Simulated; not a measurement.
# Barriers and T(E) in SiC/AlN/NbN, part 5 of 6

Aim: where the metal's Fermi level sits in the semiconductor's gap in SiC/AlN/NbN, and what the stack passes. The semiconductor is SiC zinc blende(111), undoped, with its far face capped by hydrogen, and the metal is NbN rock salt(111), with AlN zinc blende(111) between them (whole bilayers). After relaxation the nearest pair at the metal is Nb–Al at 3.14 Å, at a slant. The common net has a side of 3.111 Å, which strains the semiconductor by +0.4 %, the layer between by +0.0 % and the metal by -0.5 %, against typed lattice constants near PBE's. The first steps treat the bulk crystals alone.

PBE DFT, plane waves, PAW files (the session's first sound run).

So far, transmission at the Fermi level (a spin, zone mean): step 5 (T(E) from the semiconductor into the metal, atomic planes …) 0.00108; step 6 (35 atoms, atomic planes in the barrier 6, gap between the …) 0.00114; step 7 (37 atoms, atomic planes in the barrier 8, gap between the …) 2.9e-4. Also channels of the lower lead: step 5 0.0278.

### Step 9. The first cell with another functional

This step: PBEsol DFT, plane waves, PAW files; ballistic transmission by layer matching between semi-infinite leads.

System of this step: SiC/AlN/NbN. The cell holds 33 atoms: 7 C, 7 Si, 9 N, 2 Al, 7 Nb and 1 H. Cell: a = 3.111 Å, b = 3.111 Å, c = 55.081 Å, α = 90.0°, β = 90.0°, γ = 120.0°. Regions: left electrode, 14 atoms (7 C and 7 Si); barrier, 4 atoms (2 N and 2 Al); right electrode, 14 atoms (7 Nb and 7 N). Vacuum lies along c.

The first cell is run again with another functional of like gap, which tests the alignment more than the gap.

File input.yaml:

```yaml
crystal:
  lattice:
    - [3.111, 0.0, 0.0]
    - [-1.5555, 2.6942050312, 0.0]
    - [0.0, 0.0, 55.0809600296]
  atoms:
    - { symbol: C, position: [0.66666667, 0.33333333, 0.1470562604] }
    - { symbol: Si, position: [0.0, 0.0, 0.1584791955] }
    - { symbol: C, position: [0.0, 0.0, 0.1929234906] }
    - { symbol: Si, position: [0.33333333, 0.66666667, 0.2043464257] }
    - { symbol: C, position: [0.33333333, 0.66666667, 0.2387907208] }
    - { symbol: Si, position: [0.66666667, 0.33333333, 0.2502136559] }
    - { symbol: C, position: [0.66666667, 0.33333333, 0.284657951] }
    - { symbol: Si, position: [0.0, 0.0, 0.2960808861] }
    - { symbol: C, position: [0.0, 0.0, 0.3305251812] }
    - { symbol: Si, position: [0.33333333, 0.66666667, 0.3419481163] }
    - { symbol: C, position: [0.33333333, 0.66666667, 0.3763924114] }
    - { symbol: Si, position: [0.66666667, 0.33333333, 0.3878153466] }
    - { symbol: C, position: [0.66666667, 0.33333333, 0.4224676515] }
    - { symbol: Si, position: [0.0, 0.0, 0.4333504028] }
    - { symbol: "N", position: [0.0, 0.0, 0.465954212] }
    - { symbol: Al, position: [0.33333333, 0.66666667, 0.4787195861] }
    - { symbol: "N", position: [0.33333333, 0.66666667, 0.5123060815] }
    - { symbol: Al, position: [0.66666667, 0.33333333, 0.5259472162] }
    - { symbol: Nb, position: [0.0, 0.0, 0.5727797803] }
    - { symbol: "N", position: [0.33333333, 0.66666667, 0.5937612986] }
    - { symbol: Nb, position: [0.66666667, 0.33333333, 0.6166608139] }
    - { symbol: "N", position: [0.0, 0.0, 0.6399565892] }
    - { symbol: Nb, position: [0.33333333, 0.66666667, 0.6632523646] }
    - { symbol: "N", position: [0.66666667, 0.33333333, 0.68654814] }
    - { symbol: Nb, position: [0.0, 0.0, 0.7098439153] }
    - { symbol: "N", position: [0.33333333, 0.66666667, 0.7331396907] }
    - { symbol: Nb, position: [0.66666667, 0.33333333, 0.7564354661] }
    - { symbol: "N", position: [0.0, 0.0, 0.7797312414] }
    - { symbol: Nb, position: [0.33333333, 0.66666667, 0.8030270168] }
    - { symbol: "N", position: [0.66666667, 0.33333333, 0.8263227922] }
    - { symbol: Nb, position: [0.0, 0.0, 0.8496185675] }
    - { symbol: "N", position: [0.33333333, 0.66666667, 0.8729143429] }
    - { symbol: H, position: [0.66666667, 0.33333333, 0.1270856571] }
kpoints:
  mp_grid: { grid: [12, 12, 1] }
scf:
  occupations: { method: fermi_dirac, width: 0.1 }
  max_iter: 150
hamiltonian:
  xc: pbesol
efield:
  axis: 3
  dipole_correction: true
output:
  transmission:
    kmesh: [18, 18]
    e_range: [-2.5, 2.5]
    de: 0.05
    leads: [[5, 7], [25, 27]]
  dos: { projected: true, e_range: [-6, 5], de: 0.05 }
  write_potential: true
  write_density: true
  volumetric_format: npy
```

The run is started by

```bash
$ dft run input.yaml --threads 4 --pin off --max-ram 16384MiB --backend cpu --events-out ev --progress --plain --runs-dir out
```

Numbers of over 12 decimals in the logs are rounded to 6 here.

The program printed:

```text
[...]
Crystal: 33 atoms, lattice volume = 461.671 Å³
Basis set: ecut = 420 eV, 8981 PW (Γ)
Bands: 133, of which v1, the nominal top of the filled ones, is band 100 counted from 1 (99 counted from 0)
Symmetry: 6 space group operations
[...]
k-points: 19 of 144 (time reversal used)
[...]
SCF iter   1: F=—  HF=-42039.247235 eV  |F-HF|=—  |Δ(HF+E_count)|=         —  Δρ=1.09e-2  dr2=4.46e0  ethr=1.77e-3  p=-0.164 e·Å  D=-6.45e-2 V/Å  ΔV_dip=3.55 eV  dr2_dipole=9.69e-2  V_vac-E_F(+/−)=7.16/3.60 eV  ⟨swp⟩=8.4  Hψ=13328  notcnv=0  defer=99
[...]
SCF iter  18: F=-42038.982809 eV  HF=-42038.982809 eV  |F-HF|=1.28e-8  |Δ(HF+E_count)|=   1.95e-8  Δρ=1.32e-6  dr2=2.13e-8  ethr=5.03e-11  p=-0.211 e·Å  D=-8.27e-2 V/Å  ΔV_dip=4.56 eV  dr2_dipole=7.43e-15  V_vac-E_F(+/−)=7.42/2.86 eV  ⟨swp⟩=18.0  Hψ=8729  notcnv=0
[...]
SCF 1 converged in 18 iterations: F = -42038.982809 eV  dr2 = 2.13e-8
[...]
transmission: 174 of 1702 steps passed
transmission: 342 of 1702 steps passed
[...]
transmission: 1702 of 1702 steps passed
[...]
SCF converged after 18 iterations
Free energy (F): -42038.982809 eV
[...]
Internal energy: -42038.733151 eV  (E = F + TS)
E sigma→0 (E₀):  -42038.857980 eV
Entropy (-TS):   -0.249658 eV (-7.565 meV/atom)
Fermi energy:    9.460514 eV
Dipole field:    D = -0.082746 V/Å  (p = -0.211113 e·Å, saw-weighted, corrected)
Work function:   Φ+ = 7.4163 eV   Φ− = 2.8584 eV
[...]
--- Band table (eV; the first three rows and the last of 19) ---
  k-point 0: bands = [... 96 lower, 8.1745, 8.1745, 8.2709, 8.6953, 8.6953, 8.8278, 9.3788, 9.3788, ... 29 higher]
  k-point 1: bands = [... 96 lower, 8.1623, 8.3643, 8.4587, 8.7025, 8.9101, 8.9773, 9.3572, 9.4959, ... 29 higher]
  k-point 2: bands = [... 96 lower, 8.3468, 8.5498, 8.7277, 8.8315, 9.2084, 9.3065, 9.4741, 9.8778, ... 29 higher]
  k-point 18: bands = [... 96 lower, 9.0777, 9.2077, 9.5057, 9.7755, 9.8643, 9.9379, 10.2943, 10.3313, ... 29 higher]
--- Transmission ---
  basis      : 73 plane waves across, 46 finite elements along
  points     : 37, standing for a mesh of 18 x 18
[...]
channels       : 2.777778e-2 a spin
[...]
slowest decay  : 0.0835 /Å at (0.4444, 0.0556)
[...]
channels       : 1.672840e0 a spin
[...]
slowest decay  : 0.0104 /Å at (0.2778, 0.1667)
  junction   : crystal 0 to crystal 1, 16.94 to 38.97 Å
    transmission   : 1.340816e-3 a spin
[...]
```

The job ended after 2.4 min (4 threads of Arm Neoverse V2, shared host; peak memory 2.3 GiB).

Numbers from this step:

```
free energy                                         : -42038.9828 eV
Fermi energy                                        : 9.461 eV
transmission at the Fermi level (a spin, zone mean) : 0.001341
potential step in the lower lead                    : 91 meV
potential step in the upper lead                    : 36.2 meV
```

One spin. The transmission, zone mean by energy, zero at the Fermi level:

| energy (eV) | transmission, zone mean |
| --- | --- |
| -2.50 | 0.00510 |
| -2.35 | 0.00317 |
| -2.15 | 0.00639 |
| -2.00 | 0.0360 |
| -1.80 | 0.0240 |
| -1.65 | 0.0103 |
| -1.45 | 9.3e-4 |
| -1.30 | 0 |
| -1.10 | 0 |
| -0.95 | 0 |
| -0.80 | 0 |
| -0.60 | 0 |
| -0.45 | 0 |
| -0.25 | 0 |
| -0.10 | 1.1e-4 |
| 0.00 | 0.00134 |
| 0.10 | 0.00571 |
| 0.25 | 0.00745 |
| 0.45 | 0.0168 |
| 0.60 | 0.0116 |
| 0.80 | 0.0205 |
| 0.95 | 0.0311 |
| 1.05 | 0.0693 |
| 1.10 | 0.0630 |
| 1.30 | 0.0776 |
| 1.40 | 0.0913 |
| 1.45 | 0.0822 |
| 1.65 | 0.112 |
| 1.80 | 0.103 |
| 1.95 | 0.127 |
| 2.00 | 0.0851 |
| 2.15 | 0.0768 |
| 2.30 | 0.0988 |
| 2.35 | 0.0969 |
| 2.50 | 0.0821 |

One spin. Table of open channels, zone mean by energy, zero at the Fermi level:

| energy (eV) | lower lead | upper lead |
| --- | --- | --- |
| -2.400 | 0.991 | 0.75 |
| -2.200 | 0.75 | 0.843 |
| -2.000 | 0.583 | 0.975 |
| -1.800 | 0.398 | 1.09 |
| -1.600 | 0.194 | 1.13 |
| -1.400 | 0.0401 | 1.31 |
| -1.200 | 0 | 1.33 |
| -1.000 | 0 | 1.46 |
| -0.800 | 0 | 1.5 |
| -0.600 | 0 | 1.57 |
| -0.400 | 0 | 1.80 |
| -0.200 | 0 | 1.83 |
| 0.000 | 0.0278 | 1.67 |
| 0.200 | 0.0648 | 1.82 |
| 0.400 | 0.120 | 1.91 |
| 0.600 | 0.139 | 2.06 |
| 0.800 | 0.213 | 2.17 |
| 1.000 | 0.306 | 2.36 |
| 1.200 | 0.306 | 2.43 |
| 1.400 | 0.361 | 2.73 |
| 1.600 | 0.472 | 2.40 |
| 1.800 | 0.528 | 2.45 |
| 2.000 | 0.602 | 2.08 |
| 2.200 | 0.639 | 1.76 |
| 2.400 | 0.806 | 1.50 |

Transmission over k1 and k2. At 0.0000 eV from the Fermi level.

Ten even steps from '_' (0.0000) to '@' (0.0599):
```
__@@______________@@________________
____________________________________
____________________________________
____________________________________
____________________________________
____________________________________
____________________________________
____________________________________
==@@______________________________@@
____________________________________
____________________________________
____________________________________
____________________________________
____________________________________
____________________________________
____________________________________
__________________@@______________@@
==________________==________________
```
Columns: k1 (b1) from -0.5 to 0.444; rows upwards: k2 (b2) from -0.5 to 0.444.

Projected DOS an atom over height of the atomic layer and energy from the Fermi level. Layers: H C Si C Si C Si C Si C Si C Si C Si N Al N Al Nb N Nb N Nb N Nb N Nb N Nb N Nb N; projections on atoms miss part of the total, and the computed bands can run out at the top of the range; a column is the mean of 3 neighbouring layers, the last of those left over.

Ten even steps from '_' (0.00 states/eV) to '@' (1.45 states/eV), each cell a mean:
```
____________--::..::..
....::..::..++==--==::
::::::::--::----::==..
....::::::::::--::----
..____......::++--++++
____..______--%%++%%++
________..__==@@**@@==
____________--##--**--
____________::++--==::
____________::--::==::
____________----::--..
____________::--::--::
____________--::..::--
....__..__..==::..::##
..::::::__..::......++
::==::==::--....__..::
::==::==::--________..
::==--==--==______..==
::==--==--**..__..____
::--::--::==..::::::..
::::::------::--==----
::::::::::--++##@@%%**
```
Columns: height of the atomic layer (Å) from 7.94 to 46.8 (not evenly spaced); rows upwards: energy from the Fermi level (eV) from -6 to 5.

The semiconductor's channels close between -1.40 and -0.10 eV. In the worse lead the potential repeats within 91 meV, which the program flags as too much for a lead, so a field runs through the lead, as a polar stacking gives, or the lead is short. At one or more of this run's solves the program warned of density in the dipole ramp over its bound, where dipole, forces and levels can be off.

### Step 10. A check of the settings: output.transmission.temperature = 150.0

This step: PBE DFT, plane waves, PAW files; ballistic transmission by layer matching between semi-infinite leads; changed: output.transmission.temperature = 150.0.

It is meant to test how the leads' temperature enters. Where the input is shown as a difference, that is against the step before, not the twin.

input.yaml: that of step 9 with these lines changed.

```diff
@@ -45,3 +45,3 @@
 hamiltonian:
-  xc: pbesol
+  xc: pbe
 efield:
@@ -55,2 +55,3 @@
     leads: [[5, 7], [25, 27]]
+    temperature: 150.0
   dos: { projected: true, e_range: [-6, 5], de: 0.05 }
```

The program printed:

```text
[...]
Crystal: 33 atoms, lattice volume = 461.671 Å³
Basis set: ecut = 420 eV, 8981 PW (Γ)
Bands: 133, of which v1, the nominal top of the filled ones, is band 100 counted from 1 (99 counted from 0)
Symmetry: 6 space group operations
[...]
k-points: 19 of 144 (time reversal used)
[...]
SCF iter   1: F=—  HF=-42639.394331 eV  |F-HF|=—  |Δ(HF+E_count)|=         —  Δρ=6.59e-3  dr2=3.53e0  ethr=1.77e-3  p=-0.164 e·Å  D=-6.45e-2 V/Å  ΔV_dip=3.55 eV  dr2_dipole=6.73e-2  V_vac-E_F(+/−)=7.06/3.50 eV  ⟨swp⟩=7.8  Hψ=12759  notcnv=0  defer=105
[...]
SCF iter  26: F=-42639.225637 eV  HF=-42639.225637 eV  |F-HF|=3.16e-8  |Δ(HF+E_count)|=   2.27e-9  Δρ=9.49e-7  dr2=3.33e-8  ethr=5.03e-11  p=-0.213 e·Å  D=-8.33e-2 V/Å  ΔV_dip=4.59 eV  dr2_dipole=6.72e-10  V_vac-E_F(+/−)=7.36/2.78 eV  ⟨swp⟩=17.0  Hψ=8635  notcnv=0
[...]
SCF 1 converged in 26 iterations: F = -42639.225637 eV  dr2 = 3.33e-8
[...]
transmission: 174 of 1702 steps passed
transmission: 342 of 1702 steps passed
[...]
transmission: 1702 of 1702 steps passed
[...]
SCF converged after 26 iterations
Free energy (F): -42639.225637 eV
[...]
Internal energy: -42638.975191 eV  (E = F + TS)
E sigma→0 (E₀):  -42639.100414 eV
Entropy (-TS):   -0.250446 eV (-7.589 meV/atom)
Fermi energy:    9.590804 eV
Dipole field:    D = -0.083269 V/Å  (p = -0.212448 e·Å, saw-weighted, corrected)
Work function:   Φ+ = 7.3625 eV   Φ− = 2.7759 eV
[...]
--- Band table (eV; the first three rows and the last of 19) ---
  k-point 0: bands = [... 96 lower, 8.3117, 8.3117, 8.4074, 8.8324, 8.8324, 8.9637, 9.5131, 9.5131, ... 29 higher]
  k-point 1: bands = [... 96 lower, 8.2932, 8.5006, 8.5920, 8.8348, 9.0447, 9.1104, 9.4906, 9.6312, ... 29 higher]
  k-point 2: bands = [... 96 lower, 8.4867, 8.6792, 8.8646, 8.9628, 9.3395, 9.4397, 9.5994, 10.0163, ... 29 higher]
  k-point 18: bands = [... 96 lower, 9.2098, 9.3374, 9.6337, 9.9023, 9.9877, 10.0599, 10.4154, 10.4540, ... 29 higher]
--- Transmission ---
  basis      : 73 plane waves across, 46 finite elements along
  points     : 37, standing for a mesh of 18 x 18
[...]
channels       : 2.777778e-2 a spin
[...]
slowest decay  : 0.0853 /Å at (0.4444, 0.0556)
[...]
channels       : 1.672840e0 a spin
[...]
slowest decay  : 0.0103 /Å at (0.2778, 0.1667)
  junction   : crystal 0 to crystal 1, 16.94 to 38.97 Å
    transmission   : 1.081961e-3 a spin
[...]
```

Wall time 2.6 min (4 threads); peak memory 2.3 GiB; 10 min of CPU time.

This step gave:

| Item | Value |
| --- | --- |
| free energy | -42639.2256 eV |
| Fermi energy | 9.591 eV |
| transmission at the Fermi level (a spin, zone mean) | 0.001082 |
| potential step in the lower lead | 90.8 meV |
| potential step in the upper lead | 36.5 meV |

(Part 5 of 6 ends here.)

[Logs are printed without paths, hosts, clocks, repeated set-up lines and the standing remarks that a program may print on its own settings, such as how far it seeks lower states.]

[Hosts, paths, dates, database ids (printed as entryN), source tags and the programs' standing remarks are cut or masked in the printed files.]
